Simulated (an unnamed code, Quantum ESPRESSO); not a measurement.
# Ag(100), 7 layers: vacuum level and surface dipole, part 2 of 6

How much energy does it take to lift an electron out of Ag(100), 7 layers, and how far do the settings matter?

Quantum ESPRESSO 7.5; plane-wave DFT, PBE, GBRV ultrasoft pseudopotentials; geometry and cross-check by the unnamed code with PAW datasets.

So far. Step 2 (Geometry from the unnamed code): The relaxation lowers the energy by 4 meV an atom. Held were the atoms numbered 3, 4 and 5; the forces quoted are those on the free ones.

### 3. Ground state

The work function is the vacuum level less the Fermi level, so the run needs a vacuum wide enough for a flat potential.

Level of this step: plane-wave DFT, PBE, GBRV ultrasoft pseudopotentials (Quantum ESPRESSO 7.5).

Input file scf.in:

```
&control
  prefix = 'scf'
  outdir = './out'
  pseudo_dir = './pseudo'
  calculation = 'scf'
  tprnfor = .true.
/
&system
  ibrav = 0
  nat = 7
  ntyp = 1
  ecutwfc = 40
  ecutrho = 200
  occupations = 'smearing'
  smearing = 'mv'
  degauss = 0.02
/
&electrons
  conv_thr = 1e-07
  mixing_beta = 0.4
  electron_maxstep = 120
  mixing_mode = 'local-TF'
/
ATOMIC_SPECIES
  Ag  107.8682  ag_pbe_v1.4.uspp.F.UPF
CELL_PARAMETERS angstrom
  2.89206673510000 0.00000000000000 0.00000000000000
  0.00000000000000 2.89206673510000 0.00000000000000
  0.00000000000000 0.00000000000000 28.27000000000000
ATOMIC_POSITIONS crystal
  Ag  -0.000000000000 0.000000000000 0.278827601165
  Ag  0.500000000000 0.500000000000 0.352565578073
  Ag  0.000000000000 0.000000000000 0.427661832300
  Ag  0.500000000000 0.500000000000 0.500000000000
  Ag  0.000000000000 0.000000000000 0.572338167700
  Ag  0.500000000000 0.500000000000 0.647434422121
  Ag  -0.000000000000 0.000000000000 0.721172399280
K_POINTS automatic
  8 8 1 0 0 0
```

The run is started by

```sh
OMP_NUM_THREADS=1 mpirun -n 4 pw.x -nk 4 -in scf.in > scf.out
```

Log:

```text
Program PWSCF v.7.5 starts
[citation notice left out]

     Parallel version (MPI & OpenMP), running on       4 processor cores
     Number of MPI processes:                 4
     Threads/MPI process:                     1

     MPI processes distributed on     1 nodes
[...]
Current dimensions of program PWSCF are:
     Max number of different atomic species (ntypx) = 10
     Max number of k-points (npk) =  40000
     Max angular momentum in pseudopotentials (lmaxx) =  4
     Message from routine setup:
     using ibrav=0 with symmetry is DISCOURAGED, use correct ibrav instead

     K-points division:     npool     =       4
     Subspace diagonalization in iterative solution of the eigenvalue problem:
     a serial algorithm will be used

     G-vector sticks info
     --------------------
     sticks:   dense  smooth     PW     G-vecs:    dense   smooth      PW
     Sum         481     377    121                76393    54399    9817

     Using Slab Decomposition

     bravais-lattice index     =            0
     lattice parameter (alat)  =       5.4652  a.u.
     unit-cell volume          =    1595.6551 (a.u.)^3
     number of atoms/cell      =            7
     number of atomic types    =            1
     number of electrons       =       133.00
     number of Kohn-Sham states=           80
     kinetic-energy cutoff     =      40.0000  Ry
     charge density cutoff     =     200.0000  Ry
     scf convergence threshold =      1.0E-07
     mixing beta               =       0.4000
     number of iterations used =            8  local-TF  mixing
     Exchange-correlation=  SLA  PW   PBX  PBC
                           (   1   4   3   4   0   0   0)

     celldm(1)=   5.465214  celldm(2)=   0.000000  celldm(3)=   0.000000
     celldm(4)=   0.000000  celldm(5)=   0.000000  celldm(6)=   0.000000

     crystal axes: (cart. coord. in units of alat)
               a(1) = (   1.000000   0.000000   0.000000 )
               a(2) = (   0.000000   1.000000   0.000000 )
               a(3) = (   0.000000   0.000000   9.775016 )

     reciprocal axes: (cart. coord. in units 2 pi/alat)
               b(1) = (  1.000000  0.000000  0.000000 )
               b(2) = (  0.000000  1.000000  0.000000 )
               b(3) = (  0.000000  0.000000  0.102302 )

     PseudoPot. # 1 for Ag read from file:
     ./pseudo/ag_pbe_v1.4.uspp.F.UPF
     Pseudo is Ultrasoft + core correction, Zval = 19.0
     Generated by new atomic code, or converted to UPF format
     Using radial grid of  887 points,  6 beta functions with:
                l(1) =   0
                l(2) =   0
                l(3) =   1
                l(4) =   1
                l(5) =   2
                l(6) =   2
     Q(r) pseudized with  6 coefficients,  rinner =    1.300   1.300   1.300
                                                       1.300   1.300

     atomic species   valence    mass     pseudopotential
     Ag               19.00   107.86820     Ag( 1.00)

     16 Sym. Ops., with inversion, found

   Cartesian axes

     site n.     atom                  positions (alat units)
         1        Ag     tau(   1) = (   0.0000000   0.0000000   2.7255444  )
         2        Ag     tau(   2) = (   0.5000000   0.5000000   3.4463343  )
         3        Ag     tau(   3) = (   0.0000000   0.0000000   4.1804015  )
         4        Ag     tau(   4) = (   0.5000000   0.5000000   4.8875082  )
         5        Ag     tau(   5) = (   0.0000000   0.0000000   5.5946150  )
         6        Ag     tau(   6) = (   0.5000000   0.5000000   6.3286821  )
         7        Ag     tau(   7) = (   0.0000000   0.0000000   7.0494721  )

     number of k points=    15  Marzari-Vanderbilt smearing, width (Ry)=  0.0200
                       cart. coord. in units 2pi/alat
        k(    1) = (   0.0000000   0.0000000   0.0000000), wk =   0.0312500
        k(    2) = (   0.0000000   0.1250000   0.0000000), wk =   0.1250000
        k(    3) = (   0.0000000   0.2500000   0.0000000), wk =   0.1250000
        k(    4) = (   0.0000000   0.3750000   0.0000000), wk =   0.1250000
        k(    5) = (   0.0000000  -0.5000000   0.0000000), wk =   0.0625000
        k(    6) = (   0.1250000   0.1250000   0.0000000), wk =   0.1250000
        k(    7) = (   0.1250000   0.2500000   0.0000000), wk =   0.2500000
        k(    8) = (   0.1250000   0.3750000   0.0000000), wk =   0.2500000
        k(    9) = (   0.1250000  -0.5000000   0.0000000), wk =   0.1250000
        k(   10) = (   0.2500000   0.2500000   0.0000000), wk =   0.1250000
[...]
k(   15) = (  -0.5000000  -0.5000000   0.0000000), wk =   0.0312500

     Dense  grid:    76393 G-vectors     FFT dimensions: (  25,  25, 243)

     Smooth grid:    54399 G-vectors     FFT dimensions: (  24,  24, 216)

     Initial potential from superposition of free atoms

     starting charge     129.4997, renormalised to     133.0000

     negative rho (up, down):  3.295E-03 0.000E+00
     Starting wfcs are   91 randomized atomic wfcs

     Self-consistent Calculation

     iteration #  1     ecut=    40.00 Ry     beta= 0.40
     Davidson diagonalization with overlap
     ethr =  1.00E-02,  avg # of iterations =  5.8

     negative rho (up, down):  3.427E-02 0.000E+00

     total energy              =   -2069.29539642 Ry
     estimated scf accuracy    <      11.60709954 Ry

     iteration #  2     ecut=    40.00 Ry     beta= 0.40
[...]
negative rho (up, down):  4.983E-02 0.000E+00

[...]
total energy              =   -2068.98081155 Ry
     estimated scf accuracy    <       2.23319453 Ry

     iteration #  3     ecut=    40.00 Ry     beta= 0.40
[...]
negative rho (up, down):  4.727E-02 0.000E+00

[...]
total energy              =   -2069.28538248 Ry
     estimated scf accuracy    <       0.04194018 Ry

     iteration #  4     ecut=    40.00 Ry     beta= 0.40
[...]
negative rho (up, down):  4.106E-02 0.000E+00

[...]
total energy              =   -2069.28467590 Ry
     estimated scf accuracy    <       0.01486956 Ry

     iteration #  5     ecut=    40.00 Ry     beta= 0.40
[...]
negative rho (up, down):  3.960E-02 0.000E+00

[...]
negative rho (up, down):  1.622E-02 0.000E+00

[...]
total energy              =   -2069.28190589 Ry
     estimated scf accuracy    <       0.00412668 Ry

     iteration #  9     ecut=    40.00 Ry     beta= 0.40
[...]
negative rho (up, down):  6.450E-03 0.000E+00

[...]
total energy              =   -2069.28128261 Ry
     estimated scf accuracy    <       0.00097370 Ry

     iteration # 10     ecut=    40.00 Ry     beta= 0.40
[...]
negative rho (up, down):  2.761E-03 0.000E+00

[...]
total energy              =   -2069.28123648 Ry
     estimated scf accuracy    <       0.00015973 Ry

     iteration # 11     ecut=    40.00 Ry     beta= 0.40
[...]
negative rho (up, down):  2.777E-03 0.000E+00

[...]
total energy              =   -2069.28125043 Ry
     estimated scf accuracy    <       0.00000573 Ry

     iteration # 12     ecut=    40.00 Ry     beta= 0.40
[...]
negative rho (up, down):  2.634E-03 0.000E+00

[...]
total energy              =   -2069.28125080 Ry
     estimated scf accuracy    <       0.00000093 Ry

     iteration # 13     ecut=    40.00 Ry     beta= 0.40
[...]
negative rho (up, down):  2.635E-03 0.000E+00

[...]
End of self-consistent calculation

          k = 0.0000 0.0000 0.0000 (  6907 PWs)   bands (ev):

   -85.3188 -85.3188 -85.2797 -85.2604 -85.2571 -85.0413 -85.0413 -48.8150
   -48.8007 -48.7756 -48.7583 -48.7583 -48.7580 -48.7580 -48.7204 -48.7197
   -48.7197 -48.6890 -48.6890 -48.6843 -48.6748 -48.6748 -48.5034 -48.5032
   -48.4838 -48.4838 -48.4837 -48.4837  -0.8094  -0.2707   0.3653   0.4299
     0.5310   0.6294   0.7119   0.9212   0.9481   1.0132   1.2417   1.5302
     1.6850   1.8338   2.0395   2.0395   2.2674   2.2674   2.5448   2.5448
     2.6473   2.6689   2.8444   2.9520   2.9520   2.9972   3.0203   3.1205
     3.2317   3.3566   3.3566   3.4176   3.5899   3.6263   3.6263   3.6556
     3.6917   3.8470   3.8470   4.1273   5.6991   7.1577   7.9555  10.1273
    10.6781  11.4865  12.8406  13.7014  15.2681  15.7421  17.9724  18.4663

          k = 0.0000 0.1250 0.0000 (  6851 PWs)   bands (ev):

   -85.3179 -85.3179 -85.2784 -85.2596 -85.2567 -85.0405 -85.0405 -48.8105
   -48.7996 -48.7806 -48.7720 -48.7673 -48.7568 -48.7567 -48.7379 -48.7174
   -48.7142 -48.7023 -48.6882 -48.6845 -48.6821 -48.6753 -48.5025 -48.5024
   -48.4955 -48.4955 -48.4828 -48.4827  -0.4999   0.0026   0.5411   0.5887
     0.7157   0.7354   0.9165   0.9932   1.1119   1.1880   1.4519   1.6562
     1.7757   1.9360   1.9919   2.0988   2.1711   2.2295   2.2754   2.4797
     2.4851   2.7081   2.7712   2.8754   2.8908   2.9086   2.9583   3.0118
     3.1752   3.2494   3.2828   3.3352   3.4224   3.5017   3.5616   3.6073
     3.6897   3.7466   3.8325   4.7501   6.2474   7.6903   8.6225  10.4088
    10.9771  11.7478  13.1156  13.8537  15.3997  15.7673  15.8818  16.3438

          k = 0.0000 0.2500 0.0000 (  6861 PWs)   bands (ev):

   -85.3158 -85.3157 -85.2753 -85.2577 -85.2559 -85.0385 -85.0385 -48.8100
   -48.8070 -48.7972 -48.7937 -48.7837 -48.7635 -48.7535 -48.7534 -48.7288
   -48.7198 -48.7115 -48.6966 -48.6882 -48.6866 -48.6773 -48.5246 -48.5245
   -48.5006 -48.5004 -48.4807 -48.4806   0.2595   0.4871   0.6905   0.7924
     0.8311   1.1127   1.1148   1.2641   1.4752   1.7061   1.8306   1.9746
     2.0540   2.1338   2.1441   2.1966   2.2054   2.2372   2.3377   2.3650
     2.4336   2.4923   2.5213   2.6573   2.6764   2.6813   2.7963   3.0053
     3.0539   3.0788   3.1500   3.2766   3.3679   3.4088   3.5308   3.6589
     3.7337   3.7382   4.3862   5.7711   7.3651   8.9263  10.1303  11.2494
    11.8832  12.1930  12.5286  12.8055  13.6866  13.9646  14.4749  14.8134

          k = 0.0000 0.3750 0.0000 (  6823 PWs)   bands (ev):

   -85.3136 -85.3136 -85.2721 -85.2558 -85.2553 -85.0365 -85.0365 -48.8367
   -48.8356 -48.8086 -48.8060 -48.7879 -48.7774 -48.7501 -48.7501 -48.7472
   -48.7251 -48.7035 -48.7004 -48.6995 -48.6847 -48.6813 -48.5528 -48.5528
   -48.4987 -48.4987 -48.4785 -48.4785   0.5364   0.5429   0.7939   0.7980
     1.0138   1.1833   1.3043   1.6725   1.7036   1.8145   1.8179   1.9025
     1.9888   2.0881   2.0959   2.1002   2.1850   2.3087   2.3161   2.3810
     2.5142   2.5435   2.5440   2.8120   2.9254   2.9677   2.9678   3.2332
     3.3364   3.4242   3.4696   3.4742   3.5629   3.6603   3.6888   4.1079
     4.1635   4.4222   5.5337   6.9704   8.4036   8.9298   9.8974  10.1565
    11.0950  11.5598  12.1863  12.6351  12.9221  13.4033  13.7966  14.3448

          k = 0.0000-0.5000 0.0000 (  6764 PWs)   bands (ev):

   -85.3127 -85.3127 -85.2707 -85.2550 -85.2550 -85.0357 -85.0357 -48.8489
   -48.8472 -48.8184 -48.8098 -48.8015 -48.7701 -48.7510 -48.7488 -48.7486
   -48.7224 -48.7095 -48.7002 -48.6988 -48.6844 -48.6840 -48.5643 -48.5642
   -48.4978 -48.4978 -48.4776 -48.4776   0.4733   0.4802   0.7697   0.7780
     1.1123   1.1701   1.5171   1.6946   1.7884   1.8353   1.8406   1.8421
     1.8781   1.9244   2.0171   2.0335   2.2167   2.2583   2.2674   2.4197
     2.4958   2.5409   2.7194   2.7863   3.0832   3.0854   3.2390   3.3305
     3.3549   3.4456   3.5203   3.5514   3.6418   3.6620   3.6834   6.1872
     6.2016   6.2530   6.2635   6.2976   6.8218   6.8440   9.4344   9.5571
    10.7483  11.1367  11.9713  12.6353  13.4959  14.3190  14.6065  14.6250

          k = 0.1250 0.1250 0.0000 (  6860 PWs)   bands (ev):

   -85.3170 -85.3170 -85.2772 -85.2588 -85.2563 -85.0397 -85.0397 -48.8061
   -48.7981 -48.7819 -48.7717 -48.7700 -48.7696 -48.7659 -48.7382 -48.7323
   -48.7092 -48.7029 -48.6998 -48.6864 -48.6840 -48.6811 -48.5017 -48.5016
   -48.4947 -48.4947 -48.4947 -48.4947  -0.1982   0.2833   0.7392   0.8297
     0.8432   0.9779   0.9837   1.1531   1.3158   1.4093   1.4113   1.6414
     1.7127   2.0196   2.0318   2.0743   2.2112   2.2139   2.2439   2.2632
     2.4921   2.5761   2.6765   2.6957   2.7740   2.8524   2.9016   2.9037
     3.0833   3.1064   3.2839   3.3152   3.3581   3.4242   3.4365   3.5917
     3.5980   3.8373   4.1543   5.2282   6.6970   8.1558   9.1769  10.6896
    11.2781  12.0049  13.3910  14.0176  15.6745  15.9747  16.0834  16.2867

[...]
the Fermi energy is     6.6016 ev

!    total energy              =   -2069.28125104 Ry
     estimated scf accuracy    <       0.00000007 Ry
     smearing contrib. (-TS)   =       0.00237290 Ry
     internal energy E=F+TS    =   -2069.28362393 Ry

     The total energy is F=E-TS. E is the sum of the following terms:
     one-electron contribution =  -16697.32755751 Ry
     hartree contribution      =    8365.15808822 Ry
     xc contribution           =    -202.78893432 Ry
     ewald contribution        =    6465.67477968 Ry

     convergence has been achieved in  13 iterations

     negative rho (up, down):  2.635E-03 0.000E+00

     Forces acting on atoms (cartesian axes, Ry/au):

     atom    1 type  1   force =     0.00000000    0.00000000   -0.00097796
     atom    2 type  1   force =     0.00000000    0.00000000   -0.00053727
     atom    3 type  1   force =     0.00000000    0.00000000   -0.00724781
     atom    4 type  1   force =     0.00000000    0.00000000    0.00000000
     atom    5 type  1   force =     0.00000000    0.00000000    0.00724781
     atom    6 type  1   force =     0.00000000    0.00000000    0.00053727
     atom    7 type  1   force =     0.00000000    0.00000000    0.00097796

     Total force =     0.010371     Total SCF correction =     0.000909

[...]
=------------------------------------------------------------------------------=
   JOB DONE.
=------------------------------------------------------------------------------=
```

This step gave:

```
free energy  : -28154.0057 eV
Fermi energy : 6.602 eV
```

The run needed 13 iterations to bring the estimated error under 1e-07 Ry; the largest force on any atom, held or free, is 0.19 eV/Å.

### 4. Potential by pp.x

The vacuum level is read from the electrostatic potential (plot_num = 11), averaged over planes.

Input file pot.in:

```
&inputpp
  prefix = 'scf'
  outdir = './out'
  filplot = 'pot.dat'
  plot_num = 11
/
```

The run is started by

```sh
OMP_NUM_THREADS=1 mpirun -n 4 pp.x -in pot.in > pot.out
```

Log:

```text
[banner, memory and clock lines left out]
Program POST-PROC v.7.5 starts

          URL

     ./out/scf.save/

     IMPORTANT: XC functional enforced from input :
     Exchange-correlation= PBE
                           (   1   4   3   4   0   0   0)
     Any further DFT definition will be discarded
     Please, verify this is what you really want

     negative rho (up, down):  2.635E-03 0.000E+00

     Calling punch_plot, plot_num =  11
     Writing data to file  pot.dat
     Message from routine chdens:
     namelist plot not found or invalid, exiting
```

Read from the output:

```
work function of the upper face                                       : 4.377 eV
slope of the potential above                                          : 3.92e-4 eV/Å
upper vacuum line continued to the top atoms, over the Fermi level    : 4.375 eV
work function of the lower face                                       : 4.377 eV
slope of the potential below                                          : -2.92e-4 eV/Å
lower vacuum line continued to the bottom atoms, over the Fermi level : 4.375 eV
```

The potential energy, planar mean oscillates, so the rows of the table below give means over windows of 2.09 Å about each position, cut where the curve ends. Its maxima inside the range that stand out by 2 % of the span (Å: eV): 9.0: -0.465, 11.1: -0.181, 13.1: -0.728, 15.1: -0.728, 17.2: -0.181, 19.3: -0.465. Its minima: 7.9: -18.9, 10.0: -19.1, 12.1: -19.1, 14.2: -18.9, 16.2: -19.1, 18.3: -19.1, 20.4: -18.9.

Electrostatic potential energy of an electron; zero at the Fermi level. Potential energy, planar mean against z; means over each step:

```
z (Å)  potential energy, planar mean (eV)
 1.04                                4.38
 3.13                                4.38
 5.22                                4.25
 7.31                               -6.58
 9.40                               -8.59
11.49                               -8.32
13.58                               -8.77
15.67                               -8.73
17.77                               -8.40
19.85                               -8.49
21.95                                2.26
24.03                                4.37
26.12                                4.38
```

Electrostatic potential energy in the ca plane at fractional y = 0.000, with atoms of Ag within 0.2 Å of it. With pseudopotentials it is smooth inside the atoms' cores, unlike the true potential.

Ten even steps from '0' (-97 eV) to '9' (4 eV), each cell a mean:
```
99999851037999999710279999998400489999999999
99999986578999999865689999999755799999999999
99999998899999999988899999999988999999999999
99999999999999999999999999999999999999999999
99999999999999999999999999999999999999999999
99999987789999999977799999999877899999999999
99999963158999999731479999998622589999999999
99999840027999999600169999998300389999999999
```
Columns run along c (16.0 Å, from fractional 0.33 to 0.90 of the cell; values clipped at the 3rd and 97th percentile), rows up along a (2.9 Å). Atoms in or near the plane, at fractional coordinates: Ag at (0.43, 0.00), Ag at (0.57, 0.00), Ag at (0.72, 0.00).

The vacuum is flat to 0.4 meV/Å, so its level is well defined. Inside the slab the curve depends on the local part of the pseudopotentials; only the vacuum level has a meaning of its own.

### 5. Planar and running averages

A running mean over one period damps the atomic wiggles and leaves the mean of this pseudopotential's potential.

Input file avg.in:

```
1
pot.dat
1.0
553
3
3.8644899249
```

The run is started by

```sh
OMP_NUM_THREADS=1 average.x < avg.in > avg.out
```

Log:

```text
[banner, memory and clock lines left out]
Program AVERAGE v.7.5 starts

          URL

     Reading header from file  pot.dat
     Reading data from file  pot.dat
     Output written to file avg.dat

[...]
```

Read from the output:

- average.x's running mean inside the slab, on the run's own zero: -2.024 eV
- mean potential by an exact Fourier window inside the slab, on the run's own zero: -2.024 eV

The potential energy (planar mean) oscillates, so the rows of the table below give means over windows of 2.1 Å about each position, cut where the curve ends. Its maxima inside the range that stand out by 2 % of the span (Å: eV): 8.9: -0.443, 11.0: -0.174, 13.1: -0.715, 15.2: -0.715, 17.3: -0.203, 19.4: -0.443. Its minima: 7.9: -19.0, 10.0: -19.2, 12.1: -19.0, 14.2: -19.0, 16.2: -19.0, 18.3: -19.2, 20.3: -18.9.

Electrostatic potential energy of an electron; zero at the Fermi level; window 2.0450 Å. The potential energy by z; means over each step:

```
z (Å)  planar mean (eV)  running mean (eV)
 1.05              4.38               4.38
 3.15              4.38               4.37
 5.25              4.24               4.04
 7.35             -6.76              -5.14
 9.45             -8.59              -8.55
11.55             -8.34              -8.39
13.65             -8.73              -8.77
15.75             -8.68              -8.69
17.85             -8.42              -8.41
19.95             -8.46              -8.24
22.05              2.79               1.24
24.15              4.37               4.36
26.25              4.38               4.38
```

Where the running mean is not flat inside, average.x's window, rounded to the grid, doesn't match the spacings there.

[end of part 2 of 6]

[Logs are printed without paths, hosts, clocks, repeated set-up lines and the standing remarks that a program may print on its own settings, such as how far it seeks lower states.]

[Hosts, paths, dates, database ids (printed as entryN), source tags and the programs' standing remarks are cut or masked in the printed files.]

[Maps of the electrostatic potential energy from the unnamed code leave out the sawtooth potential of an applied field or a dipole correction, so their vacuum need not be flat; planar profiles and work functions include it.]
